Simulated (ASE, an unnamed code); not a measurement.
## A ladder of settings on random fluorite-type (Ti, Ce, Zr, Sn, Hf)O2 solid solution (96 atoms)

Aim: see how far forces, energy, pressure and gap of random fluorite-type (Ti, Ce, Zr, Sn, Hf)O2 solid solution (96 atoms) move when the settings change, and what each change costs. A setting counts as converged where the r.m.s. difference of forces stays under 1 % of the r.m.s. force.

Method: Kohn-Sham DFT, PBE, PAW (set soft_2), plane waves, in the unnamed code.

Report form: the programs' logs are mostly left out.

**1. Starting point**

The cell holds 96 atoms: 6 Ce, 64 O, 6 Hf, 8 Ti, 6 Sn and 6 Zr. Its edges and angles: a = 10.180 Å, b = 10.180 Å, c = 10.180 Å, α = 90.0°, β = 90.0°, γ = 90.0°. It derives from TiO2 and CeO2, HfO2, ZrO2 and SnO2. Fluorite-type lattice (a = 5.09 Å, the mean of the end members), 2 x 2 x 2 cells, metal sites filled at random with 8 Ti, 6 Ce, 6 Zr, 6 Sn, 6 Hf; not relaxed, displaced by a Gaussian of 0.02 Å.

Before any run, some limits are plain. The host structure and its lattice constant were typed by rule, without a check against the phase diagram. The main run has no spin polarisation, so moments on Ce can't form in it, and no Hubbard term. Only the Γ point is sampled in the main run, in a cell whose shortest periodic width is 10 Å. The levels lack spin–orbit coupling, which is large for the heavy elements here.

**2. Plane-wave single point**

This run is the reference for what follows, at a cutoff of 420 eV.

Contents of input.yaml:

```yaml
crystal:
  lattice:
    - [10.18, 0.0, 0.0]
    - [0.0, 10.18, 0.0]
    - [0.0, 0.0, 10.18]
  atoms:
    - { symbol: Ce, position: [0.99713, 0.00119, 0.00097] }
    - { symbol: O, position: [0.12647, 0.12381, 0.12283] }
    - { symbol: O, position: [0.37228, 0.37684, 0.37714] }
    - { symbol: Hf, position: [0.99696, 0.25029, 0.25087] }
    - { symbol: O, position: [0.12357, 0.37422, 0.37675] }
    - { symbol: O, position: [0.37398, 0.12197, 0.12793] }
    - { symbol: Ti, position: [0.24879, 0.99836, 0.25103] }
    - { symbol: O, position: [0.37536, 0.12271, 0.37394] }
    - { symbol: O, position: [0.12274, 0.37347, 0.12807] }
    - { symbol: Hf, position: [0.25011, 0.25056, 0.99869] }
    - { symbol: O, position: [0.37794, 0.37396, 0.12844] }
    - { symbol: O, position: [0.12453, 0.12595, 0.37499] }
    - { symbol: Hf, position: [0.99921, 0.00078, 0.50004] }
    - { symbol: O, position: [0.12591, 0.12736, 0.62594] }
    - { symbol: O, position: [0.37308, 0.37592, 0.87401] }
    - { symbol: Ce, position: [0.99926, 0.25071, 0.75034] }
    - { symbol: O, position: [0.12646, 0.36947, 0.87177] }
    - { symbol: O, position: [0.37373, 0.12218, 0.62662] }
    - { symbol: Sn, position: [0.25046, 0.00148, 0.74929] }
    - { symbol: O, position: [0.37554, 0.1252, 0.87347] }
    - { symbol: O, position: [0.12169, 0.37333, 0.62884] }
    - { symbol: Hf, position: [0.25045, 0.25069, 0.50081] }
    - { symbol: O, position: [0.37391, 0.37766, 0.62278] }
    - { symbol: O, position: [0.12774, 0.12479, 0.876] }
    - { symbol: Sn, position: [0.99611, 0.50096, 0.00197] }
    - { symbol: O, position: [0.12335, 0.62886, 0.12531] }
    - { symbol: O, position: [0.37444, 0.8734, 0.37441] }
    - { symbol: Hf, position: [0.99783, 0.74647, 0.24661] }
    - { symbol: O, position: [0.12786, 0.8732, 0.37807] }
    - { symbol: O, position: [0.37263, 0.62508, 0.12557] }
    - { symbol: Sn, position: [0.25282, 0.49767, 0.24752] }
    - { symbol: O, position: [0.37499, 0.62571, 0.37185] }
    - { symbol: O, position: [0.12366, 0.87454, 0.12439] }
    - { symbol: Ti, position: [0.24879, 0.7478, 0.9992] }
    - { symbol: O, position: [0.37555, 0.87438, 0.12748] }
    - { symbol: O, position: [0.12626, 0.62216, 0.3718] }
    - { symbol: Ti, position: [0.00238, 0.49949, 0.49451] }
    - { symbol: O, position: [0.12137, 0.62707, 0.62746] }
    - { symbol: O, position: [0.37835, 0.87335, 0.87697] }
    - { symbol: Ti, position: [0.99954, 0.7469, 0.74608] }
    - { symbol: O, position: [0.12645, 0.87306, 0.87336] }
    - { symbol: O, position: [0.37607, 0.62681, 0.62459] }
    - { symbol: Ti, position: [0.25187, 0.50254, 0.75063] }
    - { symbol: O, position: [0.377, 0.62785, 0.87736] }
    - { symbol: O, position: [0.12342, 0.87748, 0.62184] }
    - { symbol: Zr, position: [0.25167, 0.75166, 0.5003] }
    - { symbol: O, position: [0.37527, 0.87235, 0.62004] }
    - { symbol: O, position: [0.12649, 0.6219, 0.8776] }
    - { symbol: Zr, position: [0.49931, 0.00079, 0.99949] }
    - { symbol: O, position: [0.62408, 0.12722, 0.12254] }
    - { symbol: O, position: [0.87683, 0.37135, 0.37794] }
    - { symbol: Ce, position: [0.49808, 0.24714, 0.24895] }
    - { symbol: O, position: [0.62244, 0.37082, 0.37661] }
    - { symbol: O, position: [0.87218, 0.12498, 0.12425] }
    - { symbol: Sn, position: [0.74648, 0.99889, 0.24898] }
    - { symbol: O, position: [0.87445, 0.12634, 0.37514] }
    - { symbol: O, position: [0.62483, 0.37473, 0.12238] }
    - { symbol: Ce, position: [0.74913, 0.24903, 0.00059] }
    - { symbol: O, position: [0.8775, 0.37663, 0.12638] }
    - { symbol: O, position: [0.62418, 0.1252, 0.37795] }
    - { symbol: Ti, position: [0.49938, 0.99833, 0.50004] }
    - { symbol: O, position: [0.6287, 0.12453, 0.62603] }
    - { symbol: O, position: [0.87499, 0.38042, 0.87614] }
    - { symbol: Hf, position: [0.50031, 0.24696, 0.74987] }
    - { symbol: O, position: [0.62379, 0.37409, 0.87511] }
    - { symbol: O, position: [0.87532, 0.12525, 0.62476] }
    - { symbol: Zr, position: [0.74969, 0.9976, 0.74705] }
    - { symbol: O, position: [0.87435, 0.12672, 0.87823] }
    - { symbol: O, position: [0.62429, 0.37279, 0.62749] }
    - { symbol: Sn, position: [0.74813, 0.24884, 0.49884] }
    - { symbol: O, position: [0.87316, 0.37109, 0.62486] }
    - { symbol: O, position: [0.62487, 0.12425, 0.87388] }
    - { symbol: Zr, position: [0.49995, 0.50311, 0.99499] }
    - { symbol: O, position: [0.62559, 0.62705, 0.12606] }
    - { symbol: O, position: [0.87559, 0.8752, 0.37419] }
    - { symbol: Ti, position: [0.50184, 0.751, 0.25274] }
    - { symbol: O, position: [0.62872, 0.87297, 0.37443] }
    - { symbol: O, position: [0.87512, 0.62341, 0.12924] }
    [... 12 atom lines left out ...]
    - { symbol: Ce, position: [0.75131, 0.50073, 0.75417] }
    - { symbol: O, position: [0.87427, 0.62481, 0.8723] }
    - { symbol: O, position: [0.62625, 0.87452, 0.62536] }
    - { symbol: Zr, position: [0.74824, 0.74968, 0.49802] }
    - { symbol: O, position: [0.87276, 0.87637, 0.62286] }
    - { symbol: O, position: [0.62615, 0.62768, 0.87551] }
kpoints:
  mp_grid: { grid: [1, 1, 1] }
hamiltonian:
  xc: pbe
scf:
  occupations: { method: fermi_dirac, width: 0.05 }
output:
  forces: true
  stress: true
  populations: true
  dos:
    method: { smearing: { sigma: 0.08 } }
    de: 0.1
    projected: { site_lists: { Ce: [Ce], Hf: [Hf], O: [O], Sn: [Sn], Ti: [Ti] } }
  eigenvalues: true
  write_density: true
  write_potential: true
  volumetric_format: npy
  elf: true
```

Run with:

```bash
dft run input.yaml --threads 4 --pin off --max-ram 8192MiB --backend cpu --events-out ev --progress --plain --runs-dir out
```

The job ended after 35 s (4 threads of Arm Neoverse V2, shared host; peak memory 1.9 GiB).

Numbers from this run:

- free energy: -251443.3176 eV
- free energy per atom: -2619.2012 eV/atom
- SCF cycles: 12
- pressure: 7.14 GPa
- r.m.s. force component: 0.8702 eV/Å
- longest force: 3.624 eV/Å
- Fermi energy: 13.19 eV
- gap (highest filled to lowest empty level): 1.333 eV
- spilling of the projection: 0.003491

The r.m.s. force component of 0.87 eV/Å and the pressure of 7.1 GPa set the scale for the differences below.

**3. Cutoff 250 eV**

The basis is cut, and this run measures the price in accuracy. It goes from 420 to 250 eV.

input.yaml, the sections that differ from step 2:

```yaml
output:
  forces: true
  stress: true
  populations: intrinsic
  dos:
    method: { smearing: { sigma: 0.15 } }
    de: 0.1
    projected: { site_lists: { Ce: [Ce], Hf: [Hf], O: [O], Sn: [Sn], Ti: [Ti] } }
  eigenvalues: true
basis:
  ecutwfc: "250 eV"
# crystal, kpoints, hamiltonian, scf: as in step 2
```

It took 20 s on 4 threads; peak memory 1.2 GiB.

The program notes that the cutoff lies under the one recommended for these potentials.

Forces differ from the reference by 125 meV/Å r.m.s., 14 % of their size, far over a tolerance of 1 %; the energy by +1450 meV/atom, the pressure by -0.60 GPa and the gap by -0.16 eV. The setting is coarser than the default on purpose.

**4. Accuracy high**

The program's preset is set to high. The cutoff stays at 420 eV, so this doesn't test the plane-wave basis.

input.yaml, the sections that differ from step 3:

```yaml
output:
  forces: true
  stress: true
  populations: true
  dos:
    method: { smearing: { sigma: 0.1 } }
    de: 0.1
    projected: { site_lists: { Ce: [Ce], Hf: [Hf], O: [O], Sn: [Sn], Ti: [Ti] } }
  eigenvalues: true
accuracy: high
# crystal, kpoints, hamiltonian, scf: as in step 3
# basis: removed
```

Elapsed: 41 s, on 4 threads; peak memory 2 GiB.

Forces differ from the reference by 0.011 meV/Å r.m.s., 0.0013 % of their size, well within a tolerance of 1 %.

**5. K-mesh 2×2×2**

A denser mesh tests the sampling of the Brillouin zone.

input.yaml, the sections that differ from step 4:

```yaml
kpoints:
  mp_grid: { grid: [2, 2, 2] }
output:
  forces: true
  stress: true
  populations: true
  dos:
    method: { smearing: { sigma: 0.15 } }
    de: 0.1
    projected: { site_lists: { Ce: [Ce], Hf: [Hf], O: [O], Sn: [Sn], Ti: [Ti] } }
  eigenvalues: true
# crystal, hamiltonian, scf: as in step 4
# accuracy: removed
```

It took 5.4 min on 4 threads; peak memory 6.1 GiB; 21 min of CPU time.

The program notes that it cut back its work space to fit the memory limit.

Forces differ from the reference by 22 meV/Å r.m.s., 2.5 % of their size, over a tolerance of 1 %; the energy by -19 meV/atom, the pressure by -0.30 GPa and the gap by +0.038 eV. It took 5.4 min and 12 cycles; the reference's time can't be set against it, since the two runs asked for unlike analyses. This is the tighter run, so the reference isn't converged in this setting (nor is this run shown to be).

**6. Functional r2SCAN (500 eV)**

The meta-GGA r2SCAN uses the kinetic energy density as well as the density and its gradient. Besides, the cutoff goes from 420 to 500 eV.

This step: Kohn-Sham DFT, r2SCAN, PAW (set soft_2), plane waves (unnamed code).

input.yaml: that of step 5 with these lines changed.

```diff
@@ -8,5 +8,5 @@
 kpoints:
-  mp_grid: { grid: [2, 2, 2] }
+  mp_grid: { grid: [1, 1, 1] }
 hamiltonian:
-  xc: pbe
+  xc: r2scan
 scf:
```

Elapsed: 2.1 min, on 4 threads; peak memory 3.4 GiB.

Forces differ from the reference by 81 meV/Å r.m.s., 9.3 % of their size; the pressure by -5.2 GPa and the gap by +0.33 eV. It took 2.1 min and 19 cycles; the reference's time can't be set against it, since the two runs asked for unlike analyses.

**7. Dispersion D3(BJ)+ATM**

Semilocal functionals miss long-range dispersion, so a term for it is added. Such a term doesn't depend on the density, so the levels stay.

This step: Kohn-Sham DFT, PBE+D3(BJ) with three-body term, PAW (set soft_2), plane waves (unnamed code).

input.yaml: that of step 6 with these lines changed.

```diff
@@ -10,3 +10,4 @@
 hamiltonian:
-  xc: r2scan
+  xc: pbe
+  dispersion: d3bjatm
 scf:
```

Wall time 33 s (4 threads); peak memory 1.9 GiB; 2.1 min of CPU time.

Forces differ from the reference by 1.9 meV/Å r.m.s., 0.22 % of their size; the pressure by -3.3 GPa.

**8. Cutoff 500 eV**

The basis is enlarged, to see how much basis error the reference still holds. It goes from 420 to 500 eV.

This step: Kohn-Sham DFT, PBE, PAW (set soft_2), plane waves (unnamed code).

input.yaml, the sections that differ from step 7:

```yaml
hamiltonian:
  xc: pbe
output:
  forces: true
  stress: true
  populations: intrinsic
  dos:
    method: { smearing: { sigma: 0.08 } }
    de: 0.1
    projected: { site_lists: { Ce: [Ce], Hf: [Hf], O: [O], Sn: [Sn], Ti: [Ti] } }
  eigenvalues: true
basis:
  ecutwfc: "500 eV"
# crystal, kpoints, scf: as in step 7
```

The job ended after 36 s (4 threads; peak memory 2.4 GiB; 2.3 min of CPU time).

Forces differ from the reference by 1.2 meV/Å r.m.s., 0.13 % of their size, well within a tolerance of 1 %; the energy by -4.7 meV/atom and the pressure by -0.033 GPa.

**9. Cost against change**

Each row is set against the plane-wave reference (Kohn-Sham DFT, PBE, PAW (set soft_2), plane waves; r.m.s. force component 0.870 eV/Å). Energies are set beside the reference only for runs with its functional, potentials and electron count. The program adds a Pulay correction for the finite basis to its stress, so pressure follows the cutoff otherwise than in a code without one. Times are for 4 threads of Arm Neoverse V2, shared host. The reference's time includes ELF and grids, which some other runs skip.

```tsv
run	Δ force, r.m.s. (meV/Å)	share of r.m.s. force (%)	Δ energy (meV/atom)	Δ pressure (GPa)	Δ gap (eV)	cycles	time	host memory (GiB)
reference	-	-	-	-	-	12	35 s	1.9
cutoff 250 eV	125	14.4	1450	-0.603	-0.16	14	20 s	1.2
accuracy high	0.011	0.0013	0	-1.0e-4	0	16	41 s	2
k-mesh 2×2×2	21.5	2.47	-18.8	-0.300	0.0383	12	5.4 min	6.1
functional r2SCAN (500 eV)	81.1	9.32	-	-5.22	0.330	19	2.1 min	3.4
dispersion D3(BJ)+ATM	1.90	0.219	-	-3.32	0	12	33 s	1.9
cutoff 500 eV	1.15	0.132	-4.71	-0.0332	4.0e-4	12	36 s	2.4
```

**10. The reference in detail**

With the settings judged, the reference run is read for its physics.

Length of the force by element:

```tsv
element	coordination	atoms	mean length of the force (eV/Å)	spread	least	most
Ce	all	6	0.920	0.614	0.253	1.85
Hf	all	6	0.598	0.353	0.277	1.30
O	all	64	1.60	0.745	0.359	3.62
Sn	all	6	0.776	0.300	0.433	1.39
Ti	all	8	0.416	0.139	0.265	0.719
Zr	all	6	0.593	0.239	0.148	0.891
```

Löwdin charges by element (they lack the spilled electrons, 0.031 e an atom on average):

```tsv
element	coordination	atoms	mean charge (e)	spread	least	most
Ce	all	6	0.668	0.0093	0.657	0.685
Hf	all	6	1.49	0.0055	1.48	1.49
O	all	64	-0.637	0.0752	-0.734	-0.412
Sn	all	6	1.66	0.0109	1.65	1.69
Ti	all	8	1.48	0.0042	1.47	1.49
Zr	all	6	1.51	0.0069	1.50	1.52
```

Charge against the make-up of the first shell:

```tsv
Ce neighbours of O	atoms	mean charge (e)
0	29	-0.704
1	25	-0.612
2	7	-0.54
3	3	-0.433
```

Density of states as counts of states in windows of 0.5 eV (from the Fermi level), total and the larger projections:

```tsv
from (eV)	to (eV)	total	O p	Ce f
-10	-8.5	0.0	0.0	0.0
-8.5	-8	4.0	2.1	0.0
-8	-7.5	4.0	2.2	0.0
-7.5	-7	4.0	2.3	0.0
-7	-6.5	0.0	0.0	0.0
-6.5	-6	14.1	9.6	0.0
-6	-5.5	23.0	16.4	0.1
-5.5	-5	28.8	21.5	0.1
-5	-4.5	34.5	25.4	0.2
-4.5	-4	42.6	32.3	0.4
-4	-3.5	39.0	31.0	0.5
-3.5	-3	43.6	36.7	0.5
-3	-2.5	28.3	24.3	0.5
-2.5	-2	24.9	20.4	0.5
-2	-1.5	36.4	31.0	0.7
-1.5	-1	46.8	41.6	2.2
-1	-0.5	9.9	9.6	0.1
-0.5	0.5	0.0	0.0	0.0
0.5	1	22.9	1.8	0.3
1	1.5	9.1	0.9	0.2
1.5	2	28.2	1.7	19.5
2	2.5	66.3	6.3	40.2
2.5	3	39.8	7.8	12.0
```

The curve was stored every 0.10 eV, coarse against its broadening of 0.08 eV, so these counts are rough.

Between -26 and -10 eV lie 308 more states.

The stored curve holds about 692 of the 864 electrons; the rest, give or take the few that broadening carries across the Fermi level, lie in deeper levels below its range.

Not all projections were asked for or kept, so they needn't add up to the total.

The levels nearest the highest filled one (over half full), pooled over k-points and spins:

```tsv
level less the highest filled one (eV)	occupation
-0.336	2
-0.294	2
-0.211	2
-0.0734	2
-0.0412	2
0	2
1.33	0
1.42	0
1.48	0
1.51	0
1.53	0
1.54	0
```

[end of part 1 of 2]

[Logs are printed without paths, hosts, clocks, repeated set-up lines and the standing remarks that a program may print on its own settings, such as how far it seeks lower states.]

[Hosts, paths, dates, database ids (printed as entryN), source tags and the programs' standing remarks are cut or masked in the printed files.]
